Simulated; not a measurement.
Records of electronic-structure calculations.

Re(0001) / 5.0 Å / 1 layer Zn(0001) / 5.0 Å / Re(0001): current against voltage. The cell holds 23 atoms: 22 Re and 1 Zn. Its edges and angles: a = 2.761 Å, b = 2.761 Å, c = 68.582 Å, α = 90.0°, β = 90.0°, γ = 120.0°. It derives from Re and Zn. Regions: left lead, 11 atoms (11 Re); right lead, 11 atoms (11 Re); film, 1 atom (1 Zn). Vacuum lies along c. The calculation used plane-wave DFT, PBE, PAW files; density and current solved under bias between two reservoirs (Landauer), atoms on ideal sites; PAW set soft_1, with cutoff 420 eV, 8×8×1 k-mesh, Fermi-Dirac occupations, smearing width 0.1 eV, lead face Re(0001), film Zn(0001), film layers 1, gap left 5 Å, gap right 5 Å, PAW set soft 1 in one of its runs. The conductance at 0 V, with the probe is 4.0e13 S/m², the current density at 0.5 V, with the probe is 1.53e13 A/m² and the voltage drop at 0.5 V, with the probe is 0.480 V. It took 2 runs, 19 min in all on 4 threads of Arm Neoverse V1, shared host (the runs of this entry). With the voltage probe the junction passes 1.5e13 A/m² at 0.5 V and has a conductance of 4.0e13 S/m² at 0 V. With 0.034 G0 per surface cell the junction is in the tunnelling regime. The program's warnings: xc potential rough in thin density. On every other k-point the current without the probe differs by up to 8.4 % (at 0.5 V), a sign, though no proof, that the mesh serves. Spin-orbit coupling is left out, which matters for Re.

[Hosts, paths, dates, database ids (printed as entryN), source tags and the programs' standing remarks are cut or masked in the printed files.]
